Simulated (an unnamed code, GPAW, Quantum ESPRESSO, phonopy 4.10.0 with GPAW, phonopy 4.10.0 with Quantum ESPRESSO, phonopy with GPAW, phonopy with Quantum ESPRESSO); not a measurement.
# NaH3Pb (Pm-3m): converging finite-displacement phonons

Which setting is enough for the force constants of NaH3Pb (Pm-3m)?

Method: DFT PBE, scalar-relativistic, plane waves, JTH PAW pseudopotentials (first level), in Quantum ESPRESSO 7.5.

The structure was built from a prototype and need not be the compound's stable phase.

**1. Starting point**

Symmetry: Pm-3m, No. 221, cubic system. The conventional cell has a = 4.978 Å, b = 4.978 Å, c = 4.978 Å, α = 90.00°, β = 90.00°, γ = 90.00°. Nearest to Na lie 12 H at 3.52 Å. Nearest to Pb lie 6 H at 2.49 Å. H has 2 Pb at 2.49 Å nearest. Farther neighbours are not listed.

**2. A probe with smearing**

A cheap run with smearing and empty bands tells whether the crystal has a gap, which sets the smearing width and the k meshes later on.

This step: DFT PBE, scalar-relativistic, plane waves, PAW; PAW set soft_1 (unnamed code).

input.yaml reads:

```yaml
crystal:
  lattice:
    - [4.9784, 0.0, 0.0]
    - [0.0, 4.9784, 0.0]
    - [0.0, 0.0, 4.9784]
  atoms:
    - { symbol: Na, position: [0.0, 0.0, 0.0] }
    - { symbol: Pb, position: [0.5, 0.5, 0.5] }
    - { symbol: H, position: [0.5, 0.5, 0.0] }
    - { symbol: H, position: [0.5, 0.0, 0.5] }
    - { symbol: H, position: [0.0, 0.5, 0.5] }
kpoints:
  mp_grid: { grid: [4, 4, 4] }
hamiltonian:
  xc: pbe
  pseudopotentials: { kind: paw, paw: { folder: soft_1 } }
scf:
  occupations: { method: gaussian, width: 0.1 }
output:
  forces: true
  stress: true
  eigenvalues: true
```

On the command line:

```sh
$ dft run input.yaml --threads 4 --pin off --max-ram 9216MiB --backend cpu --events-out ev --progress --plain --runs-dir out
```

Numbers of over 12 decimals in the logs are rounded to 6 here.

What it wrote:

```text
Engine: dft, aarch64-unknown-linux-gnu
Pseudopotentials: kind: paw
Pseudopotential: Na, paw, valence charge 9, recommended cutoff 420 eV (normal), soft_1/Na.paw
Pseudopotential: Pb, paw, valence charge 14, recommended cutoff 420 eV (normal), soft_1/Pb.paw
Pseudopotential: H, paw, valence charge 1, recommended cutoff 420 eV (normal), soft_1/H.paw
Functional definition: PBE
  parameter kappa = 0.804
  parameter beta = 0.066725
  exchange = pbe_x(kappa = kappa, mu = beta*pi^2/3)
  correlation = pbe_c(beta = beta)
Crystal: 5 atoms, lattice volume = 123.387 Å³
Basis set: ecut = 420 eV, 2469 PW (Γ), exchange–correlation on 72×72×72 points (8 copies of the dense FFT grid, shifted against one another)
Bands: 18, of which v1, the nominal top of the filled ones, is band 13 counted from 1 (12 counted from 0)
Symmetry: 48 space group operations
Space group: Pm-3m (ITA 221), of the structure as read, at distance tolerance 5.0e-5 Å
[...]
--- Forces (eV/Å), atoms counted from 1 ---
  atom   1  Na    -0.00000000     0.00000000    -0.00000000
  atom   2  Pb     0.00000000    -0.00000000    -0.00000000
  atom   3  H      0.00000000    -0.00000000    -0.00000000
  atom   4  H      0.00000000     0.00000000     0.00000000
  atom   5  H      0.00000000    -0.00000000     0.00000000
  max |Σ_I F_I| component: 4.31e-29 eV/Å
--- Stress (GPa, compression-positive) ---
       -4.163607       0.000000      -0.000000
        0.000000      -4.163607      -0.000000
        0.000000       0.000000      -4.163607
  P = ⅓ Tr σ = -4.1636 GPa (-41.636 kbar)
--- Band table (eV; the first three rows and the last of 10) ---
  k-point 0: bands = [... 9 lower, -6.8251, 0.6025, 0.6025, 1.2974, 2.6897, 2.6897, 2.6897, 5.5832, ... 1 higher]
  k-point 1: bands = [... 9 lower, -6.6714, -0.8574, 0.6577, 1.2649, 2.8663, 2.8663, 4.6853, 5.3247, ... 1 higher]
  k-point 2: bands = [... 9 lower, -6.4909, -1.7769, 0.7157, 1.5158, 3.0765, 3.0765, 4.0853, 7.1281, ... 1 higher]
  k-point 9: bands = [... 9 lower, -5.7834, -1.3339, -1.3339, -1.3339, 4.4799, 4.4799, 4.4799, 4.7853, ... 1 higher]
[key lines of the parts left out:]
SCF converged after 8 iterations
Free energy (F): -13440.841967 eV
Fermi energy:    2.102729 eV
```

The job ended after 1.2 s (4 threads of Arm Neoverse V1, shared host; peak memory 0.34 GiB; 2.6 s of CPU time).

Worked out from the results:

- pressure: -4.164 GPa
- gap on the k-mesh: 1.174 eV
- volume per atom: 24.68 Å³

A gap of 1.2 eV opens on this mesh, so the crystal is taken as an insulator; the start stands at -4.2 GPa.

**3. The level's own cell, Quantum ESPRESSO PBE**

A level has its own equilibrium cell, which is sought here; levels that aren't relaxed below take the first one's cell. Plane waves with JTH PAW potentials: the basis doesn't move with the atoms and converges with the cutoff.

This step: DFT PBE, scalar-relativistic, plane waves, JTH PAW pseudopotentials (Quantum ESPRESSO 7.5).

relax.py reads:

```python
import os
import numpy as np
from ase.io import read, write
from ase.calculators.espresso import Espresso, EspressoProfile
from ase.constraints import FixSymmetry
from ase.optimize import BFGS
from ase.filters import FrechetCellFilter

def calculator(label):
    return Espresso(profile=EspressoProfile(command='mpirun -n 4 pw.x -nk 4', pseudo_dir=os.path.abspath('pseudo')), directory=label,
                    pseudopotentials={'Na': 'Na.upf', 'Pb': 'Pb.upf', 'H': 'H.upf'}, kpts=(6, 6, 6),
                    input_data=dict(ecutwfc=68.0, ecutrho=340.0, occupations='smearing', smearing='gaussian', degauss=0.002, conv_thr=1e-10,
                                    mixing_beta=0.7, electron_maxstep=200, tprnfor=True, tstress=True, disk_io='none'))

atoms = read('POSCAR')
atoms.set_constraint(FixSymmetry(atoms, symprec=1e-3))
atoms.calc = calculator('relax')
opt = BFGS(FrechetCellFilter(atoms), trajectory='relax.traj')
if not opt.run(fmax=0.002, steps=80):
    raise RuntimeError('relaxation not converged')
print('cell', atoms.cell.cellpar().round(4), 'volume per atom', round(atoms.get_volume() / len(atoms), 4))
```

POSCAR reads:

```
Na Pb H 
 1.0000000000000000
     4.9783999999999997    0.0000000000000000    0.0000000000000000
     0.0000000000000000    4.9783999999999997    0.0000000000000000
     0.0000000000000000    0.0000000000000000    4.9783999999999997
 Na  Pb  H  
   1   1   3
Direct
  0.0000000000000000  0.0000000000000000  0.0000000000000000
  0.5000000000000000  0.5000000000000000  0.5000000000000000
  0.5000000000000000  0.5000000000000000  0.0000000000000000
  0.5000000000000000  0.0000000000000000  0.5000000000000000
  0.0000000000000000  0.5000000000000000  0.5000000000000000
```

On the command line:

```sh
$ python relax.py
```

What it wrote:

```text
[clock times left out]
Step          Energy          fmax
BFGS:    0   -13376.662072        0.681137
BFGS:    1   -13376.682081        0.672554
BFGS:    2   -13377.027011        0.461027
BFGS:    3   -13377.227130        0.190697
BFGS:    4   -13377.261707        0.037935
BFGS:    5   -13377.262799        0.002807
BFGS:    6   -13377.262856        0.000132
cell [ 4.4786  4.4786  4.4786 90.     90.     90.    ] volume per atom 17.9659
```

Relaxation path:

```csv
step,energy less that of the first step (eV),volume (Å³)
1,0.0000,123.39
2,-0.0200,122.67
3,-0.3649,108.80
4,-0.5651,96.49
5,-0.5996,88.66
6,-0.6007,89.92
7,-0.6008,89.83
```

```csv
"conventional cell, symmetrised",before,after,change
a (Å),4.978,4.479,-10.0 %
b (Å),4.978,4.479,-10.0 %
c (Å),4.978,4.479,-10.0 %
volume (Å³/atom),24.68,17.97,-27.2 %
```

The relaxed structure:

```
CELL_PARAMETERS angstrom
4.47857 0.00000 0.00000
0.00000 4.47857 0.00000
0.00000 0.00000 4.47857
ATOMIC_POSITIONS crystal
Na 0.00000 0.00000 0.00000
Pb 0.50000 0.50000 0.50000
H 0.50000 0.50000 0.00000
H 0.50000 0.00000 0.50000
H 0.00000 0.50000 0.50000
```

Worked out from the results:

```yaml
volume_per_atom: 17.97 Å³
```

The cutoff is raised for this step, since the stress converges more slowly than the forces and a low one would shrink the cell.

**4. Displaced cells, Quantum ESPRESSO PBE (own cell)**

At the zone centre all cells move alike, so single atoms of the unit cell are moved, by 0.02 Å along the few directions that symmetry leaves unlike. A plane-wave run of another program serves as the yardstick of the series.

forces.py reads:

```python
import os
import numpy as np
from ase.io import read, write
from ase.calculators.espresso import Espresso, EspressoProfile
from glob import glob

def calculator(label):
    return Espresso(profile=EspressoProfile(command='mpirun -n 4 pw.x -nk 4', pseudo_dir=os.path.abspath('pseudo')), directory=label,
                    pseudopotentials={'Na': 'Na.upf', 'Pb': 'Pb.upf', 'H': 'H.upf'}, kpts=(6, 6, 6),
                    input_data=dict(ecutwfc=50.0, ecutrho=250.0, occupations='smearing', smearing='gaussian', degauss=0.002, conv_thr=1e-10,
                                    mixing_beta=0.7, electron_maxstep=200, tprnfor=True, tstress=False, disk_io='none'))

forces = []
for name in sorted(glob('POSCAR-*')):
    atoms = read(name, format='vasp')
    atoms.calc = calculator(name.replace('POSCAR', 'disp'))
    forces.append(atoms.get_forces())
    print(name, 'energy', round(atoms.get_potential_energy(), 6), 'eV  largest force', round(float(abs(forces[-1]).max()), 5), 'eV/A', flush=True)
np.save('forces.npy', np.array(forces))
```

POSCAR reads:

```
Na Pb H 
 1.0000000000000000
     4.4785746000000008    0.0000000000000000    0.0000000000000000
     0.0000000000000000    4.4785746000000008    0.0000000000000000
     0.0000000000000000    0.0000000000000000    4.4785746000000008
 Na  Pb  H  
   1   1   3
Direct
  0.0000000000000000  0.0000000000000000  0.0000000000000000
  0.5000000000000000  0.5000000000000000  0.5000000000000000
  0.5000000000000000  0.5000000000000000  0.0000000000000000
  0.5000000000000000  0.0000000000000000  0.5000000000000000
  0.0000000000000000  0.5000000000000000  0.5000000000000000
```

displace.py reads:

```python
import phonopy
from phonopy.interface.calculator import read_crystal_structure, write_supercells_with_displacements

cell, info = read_crystal_structure('POSCAR', interface_mode='vasp')
ph = phonopy.Phonopy(cell, supercell_matrix=[1, 1, 1], primitive_matrix='P')
ph.generate_displacements(distance=0.02)
write_supercells_with_displacements('vasp', ph.supercell, ph.supercells_with_displacements)
ph.save('phonopy_disp.yaml')
print(len(ph.supercells_with_displacements), 'displaced supercells of', len(ph.supercell), 'atoms')
```

On the command line:

```sh
$ python displace.py
$ python forces.py
```

What it wrote:

```text
POSCAR-001 energy -13377.194448 eV  largest force 0.00928 eV/A
POSCAR-002 energy -13377.19426 eV  largest force 0.02674 eV/A
POSCAR-003 energy -13377.19456 eV  largest force 0.02326 eV/A
```

The largest force components lie between 0.0093 and 0.027 eV/Å. The forces are taken at 50 Ry, well under the cutoff of the relaxation, so they carry a larger basis error.

**5. From forces to phonons, Quantum ESPRESSO PBE (own cell)**

Forces over shifts give the constants, symmetry fills in the rest, and the drift of the forces is removed so that the acoustic modes vanish at Γ.

phonons.py reads:

```python
import numpy as np
import phonopy

ph = phonopy.load('phonopy_disp.yaml', produce_fc=False, is_nac=False)
f = np.load('forces.npy')
ph.forces = f - f.mean(axis=1, keepdims=True)
ph.produce_force_constants()
ph.symmetrize_force_constants()
ph.run_qpoints([[0, 0, 0]])
print('THz', np.round(ph.qpoints.frequencies[0], 3))
ph.set_irreps([0, 0, 0], degeneracy_tolerance=0.05)
ph.show_irreps()
```

On the command line:

```sh
$ python phonons.py
```

What it wrote:

```text
THz [-20.315 -20.315 -20.315  -3.614  -3.614  -3.614  -0.      0.      0.
   3.905   3.905   3.905   8.56    8.56    8.56 ]

-------------------------------
  Irreducible representations
-------------------------------
q-point: [0. 0. 0.]
Point group: m-3m
Point group at q-point: m-3m

Original rotation matrices:

     1         2         3         4         5         6
 --------  --------  --------  --------  --------  --------
  1  0  0  -1  0  0   0 -1  0   0  1  0  -1  0  0   1  0  0
  0  1  0   0 -1  0   1  0  0  -1  0  0   0 -1  0   0  1  0
  0  0  1   0  0 -1   0  0  1   0  0 -1   0  0  1   0  0 -1

     7         8         9        10        11        12
 --------  --------  --------  --------  --------  --------
  0  1  0   0 -1  0   1  0  0  -1  0  0   0 -1  0   0  1  0
 -1  0  0   1  0  0   0 -1  0   0  1  0  -1  0  0   1  0  0
  0  0  1   0  0 -1   0  0 -1   0  0  1   0  0 -1   0  0  1

    13        14        15        16        17        18
 --------  --------  --------  --------  --------  --------
 -1  0  0   1  0  0   0  1  0   0 -1  0   0  0  1   0  0 -1
  0  1  0   0 -1  0   1  0  0  -1  0  0   1  0  0  -1  0  0
  0  0 -1   0  0  1   0  0 -1   0  0  1   0  1  0   0 -1  0

    19        20        21        22        23        24
 --------  --------  --------  --------  --------  --------
  0  0  1   0  0 -1   0  0  1   0  0 -1   0  0  1   0  0 -1
  0 -1  0   0  1  0  -1  0  0   1  0  0   0  1  0   0 -1  0
  1  0  0  -1  0  0   0 -1  0   0  1  0  -1  0  0   1  0  0

    25        26        27        28        29        30
 --------  --------  --------  --------  --------  --------
  0  0 -1   0  0  1   0  0 -1   0  0  1   0  0 -1   0  0  1
  1  0  0  -1  0  0   0 -1  0   0  1  0  -1  0  0   1  0  0
  0 -1  0   0  1  0  -1  0  0   1  0  0   0  1  0   0 -1  0

    31        32        33        34        35        36
 --------  --------  --------  --------  --------  --------
  0  0 -1   0  0  1   0  1  0   0 -1  0   1  0  0  -1  0  0
[...]
37        38        39        40        41        42
 --------  --------  --------  --------  --------  --------
[...]
43        44        45        46        47        48
 --------  --------  --------  --------  --------  --------
[...]
Transformation matrix:

 1.000  0.000  0.000
 0.000  1.000  0.000
 0.000  0.000  1.000

Rotation matrices after transformation matrix:

     E         i        C4        S4       C4^2       sgh
 --------  --------  --------  --------  --------  --------
[...]
C4        S4       C4^2       sgh       C2        sgd
 --------  --------  --------  --------  --------  --------
[...]
C4^2       sgh       C2        sgd       C3        S6
 --------  --------  --------  --------  --------  --------
[...]
C2        sgd       C3        S6        C4        S4
 --------  --------  --------  --------  --------  --------
[...]
C3        S6        C2        sgd       C3        S6
 --------  --------  --------  --------  --------  --------
[...]
C4        S4        C3        S6        C4        S4
 --------  --------  --------  --------  --------  --------
[...]
0  1  0   0 -1  0   0  0  1   0  0 -1   0  0  1   0  0 -1
  1  0  0  -1  0  0   1  0  0  -1  0  0   0 -1  0   0  1  0

    C3        S6        C2        sgd       C3        S6
 --------  --------  --------  --------  --------  --------
  0 -1  0   0  1  0  -1  0  0   1  0  0   0 -1  0   0  1  0
  0  0  1   0  0 -1   0  0  1   0  0 -1   0  0 -1   0  0  1
 -1  0  0   1  0  0   0  1  0   0 -1  0   1  0  0  -1  0  0

    C2        sgd       C3        S6        C4        S4
 --------  --------  --------  --------  --------  --------
 -1  0  0   1  0  0   0  1  0   0 -1  0   1  0  0  -1  0  0
  0  0 -1   0  0  1   0  0 -1   0  0  1   0  0 -1   0  0  1
  0 -1  0   0  1  0  -1  0  0   1  0  0   0  1  0   0 -1  0

Character table:

  1 ( -20.315): T1u
    ( 3,   0.0) ( 3, 180.0) ( 1,   0.0) ( 1, 180.0) ( 1, 180.0) ( 1,   0.0)
    ( 1,   0.0) ( 1, 180.0) ( 1, 180.0) ( 1,   0.0) ( 1, 180.0) ( 1,   0.0)
    ( 1, 180.0) ( 1,   0.0) ( 1, 180.0) ( 1,   0.0) ( 0,   0.0) ( 0,   0.0)
    ( 1, 180.0) ( 1,   0.0) ( 0,   0.0) ( 0,   0.0) ( 1,   0.0) ( 1, 180.0)
    ( 0,   0.0) ( 0,   0.0) ( 1, 180.0) ( 1,   0.0) ( 0,   0.0) ( 0,   0.0)
    ( 1,   0.0) ( 1, 180.0) ( 0,   0.0) ( 0,   0.0) ( 1,   0.0) ( 1, 180.0)
    ( 0,   0.0) ( 0,   0.0) ( 1, 180.0) ( 1,   0.0) ( 0,   0.0) ( 0,   0.0)
    ( 1, 180.0) ( 1,   0.0) ( 0,   0.0) ( 0,   0.0) ( 1,   0.0) ( 1, 180.0)

  4 (  -3.614): T1u
    ( 3,   0.0) ( 3, 180.0) ( 1,   0.0) ( 1, 180.0) ( 1, 180.0) ( 1,   0.0)
    ( 1,   0.0) ( 1, 180.0) ( 1, 180.0) ( 1,   0.0) ( 1, 180.0) ( 1,   0.0)
    ( 1, 180.0) ( 1,   0.0) ( 1, 180.0) ( 1,   0.0) ( 0,   0.0) ( 0,   0.0)
    ( 1, 180.0) ( 1,   0.0) ( 0,   0.0) ( 0,   0.0) ( 1,   0.0) ( 1, 180.0)
    ( 0,   0.0) ( 0,   0.0) ( 1, 180.0) ( 1,   0.0) ( 0,   0.0) ( 0,   0.0)
    ( 1,   0.0) ( 1, 180.0) ( 0,   0.0) ( 0,   0.0) ( 1,   0.0) ( 1, 180.0)
    ( 0,   0.0) ( 0,   0.0) ( 1, 180.0) ( 1,   0.0) ( 0,   0.0) ( 0,   0.0)
    ( 1, 180.0) ( 1,   0.0) ( 0,   0.0) ( 0,   0.0) ( 1,   0.0) ( 1, 180.0)

  7 (  -0.000): T1u
[...]
10 (   3.905): T2u
[...]
13 (   8.560): T1u
    ( 3,   0.0) ( 3, 180.0) ( 1,   0.0) ( 1, 180.0) ( 1, 180.0) ( 1,   0.0)
    ( 1,   0.0) ( 1, 180.0) ( 1, 180.0) ( 1,   0.0) ( 1, 180.0) ( 1,   0.0)
    ( 1, 180.0) ( 1,   0.0) ( 1, 180.0) ( 1,   0.0) ( 0,   0.0) ( 0,   0.0)
    ( 1, 180.0) ( 1,   0.0) ( 0,   0.0) ( 0,   0.0) ( 1,   0.0) ( 1, 180.0)
    ( 0,   0.0) ( 0,   0.0) ( 1, 180.0) ( 1,   0.0) ( 0,   0.0) ( 0,   0.0)
    ( 1,   0.0) ( 1, 180.0) ( 0,   0.0) ( 0,   0.0) ( 1,   0.0) ( 1, 180.0)
    ( 0,   0.0) ( 0,   0.0) ( 1, 180.0) ( 1,   0.0) ( 0,   0.0) ( 0,   0.0)
    ( 1, 180.0) ( 1,   0.0) ( 0,   0.0) ( 0,   0.0) ( 1,   0.0) ( 1, 180.0)
```

Worked out from the results:

- highest optical zone-centre mode (no LO-TO term): 285.5 cm⁻¹
- lowest optical zone-centre mode: -677.6 cm⁻¹

No LO-TO term; unit eigenvectors of the mass-weighted matrix. Modes at Γ, with each element's share of the kinetic energy (negative means imaginary):

```csv
mode,frequency (cm⁻¹),symmetry,Na %,Pb %,H %
1,-677.6,T1u,0,0,100
2,-677.6,T1u,0,0,100
3,-677.6,T1u,0,0,100
4,-120.6,T1u,79,6,15
5,-120.6,T1u,79,6,15
6,-120.6,T1u,79,6,15
7,0.0,T1u,10,89,1
8,0.0,T1u,10,89,1
9,0.0,T1u,10,89,1
10,130.2,T2u,0,0,100
11,130.2,T2u,0,0,100
12,130.2,T2u,0,0,100
13,285.5,T1u,11,4,84
14,285.5,T1u,11,4,84
15,285.5,T1u,11,4,84
```

Displacements in mode 3 (-677.6 cm⁻¹), the largest set to 1:
```
Na1  0.01  0.00  0.00
Pb2  0.00  0.00  0.00
H3  -0.12  0.00  0.00
H4  -0.12  0.00  0.00
H5   1.00  0.00  0.00
```

Displacements in mode 14 (285.5 cm⁻¹), the largest set to 1:
```
Na1  0.11  0.00  0.00
Pb2 -0.02  0.00  0.00
H3   1.00  0.01  0.00
H4   1.00  0.00 -0.01
H5   0.20  0.01 -0.01
```

The lowest optical mode at Γ is imaginary, 678i cm⁻¹.

**6. Forces on displaced atoms, cutoff 800 eV**

The cutoff sets the plane-wave basis or, with atomic orbitals, the real-space grid on which the energy ripples as atoms move; second derivatives magnify both errors, so it is scanned. Plane waves don't move with the atoms and converge with the cutoff; the PAW setups add fixed atomic parts.

This step: DFT PBE, scalar-relativistic, plane waves, GPAW PAW setups (GPAW 26.7.0).

forces.py reads:

```python
import os
import numpy as np
from ase.io import read, write
from gpaw import GPAW, PW, FermiDirac
from glob import glob
from ase.parallel import parprint, world

def calculator(label):
    return GPAW(mode=PW(800), xc='PBE', kpts={'size': (6, 6, 6), 'gamma': True}, occupations=FermiDirac(0.01),
                convergence={'forces': 1e-4, 'density': 1e-7}, maxiter=200, txt=label + '.txt')

forces = []
for name in sorted(glob('POSCAR-*')):
    atoms = read(name, format='vasp')
    atoms.calc = calculator(name.replace('POSCAR', 'disp'))
    forces.append(atoms.get_forces())
    parprint(name, 'energy', round(atoms.get_potential_energy(), 6), 'eV  largest force', round(float(abs(forces[-1]).max()), 5), 'eV/A', flush=True)
if world.rank == 0:
    np.save('forces.npy', np.array(forces))
```

POSCAR is that of step 4.

displace.py is that of step 4.

On the command line:

```sh
$ python displace.py
$ mpirun -n 4 gpaw python forces.py
```

What it wrote:

```text
POSCAR-001 energy -13.987537 eV  largest force 0.00915 eV/A
POSCAR-002 energy -13.987385 eV  largest force 0.03122 eV/A
POSCAR-003 energy -13.987673 eV  largest force 0.027 eV/A
```

The largest force components lie between 0.0092 and 0.031 eV/Å.

**7. From forces to phonons, cutoff 800 eV**

phonons.py is that of step 5.

On the command line:

```sh
$ python phonons.py
```

What it wrote:

```text
THz [-21.833 -21.833 -21.833  -3.605  -3.605  -3.605   0.      0.      0.
   4.042   4.042   4.042   8.629   8.629   8.629]

-------------------------------
  Irreducible representations
-------------------------------
q-point: [0. 0. 0.]
Point group: m-3m
Point group at q-point: m-3m

Original rotation matrices:

     1         2         3         4         5         6
 --------  --------  --------  --------  --------  --------
  1  0  0  -1  0  0   0 -1  0   0  1  0  -1  0  0   1  0  0
  0  1  0   0 -1  0   1  0  0  -1  0  0   0 -1  0   0  1  0
  0  0  1   0  0 -1   0  0  1   0  0 -1   0  0  1   0  0 -1

     7         8         9        10        11        12
 --------  --------  --------  --------  --------  --------
[...]
13        14        15        16        17        18
 --------  --------  --------  --------  --------  --------
[...]
37        38        39        40        41        42
[...]
43        44        45        46        47        48
[...]
Transformation matrix:

 1.000  0.000  0.000
[...]
C2        sgd       C3        S6        C4        S4
[...]
C3        S6        C2        sgd       C3        S6
[...]
C4        S4        C3        S6        C4        S4
[...]
C3        S6        C2        sgd       C3        S6
 --------  --------  --------  --------  --------  --------
[...]
C2        sgd       C3        S6        C4        S4
 --------  --------  --------  --------  --------  --------
[...]
0  0 -1   0  0  1   0  0 -1   0  0  1   0  0 -1   0  0  1
  0 -1  0   0  1  0  -1  0  0   1  0  0   0  1  0   0 -1  0

Character table:

  1 ( -21.833): T1u
    ( 3,   0.0) ( 3, 180.0) ( 1,   0.0) ( 1, 180.0) ( 1, 180.0) ( 1,   0.0)
    ( 1,   0.0) ( 1, 180.0) ( 1, 180.0) ( 1,   0.0) ( 1, 180.0) ( 1,   0.0)
    ( 1, 180.0) ( 1,   0.0) ( 1, 180.0) ( 1,   0.0) ( 0,   0.0) ( 0,   0.0)
[...]
4 (  -3.605): T1u
[...]
7 (  -0.000): T1u
[...]
10 (   4.042): T2u
[...]
13 (   8.629): T1u
[...]
( 0,   0.0) ( 0,   0.0) ( 1, 180.0) ( 1,   0.0) ( 0,   0.0) ( 0,   0.0)
    ( 1, 180.0) ( 1,   0.0) ( 0,   0.0) ( 0,   0.0) ( 1,   0.0) ( 1, 180.0)
```

The highest optical mode goes from 285.5 cm⁻¹ in the first run to 287.8 cm⁻¹ in the same cell.

(Part 1 of 2 ends here.)

[Host names and launcher messages were left out of these logs when they were recorded.]

[Logs are printed without paths, hosts, clocks, repeated set-up lines and the standing remarks that a program may print on its own settings, such as how far it seeks lower states.]

[Hosts, paths, dates, database ids (printed as entryN), source tags and the programs' standing remarks are cut or masked in the printed files.]
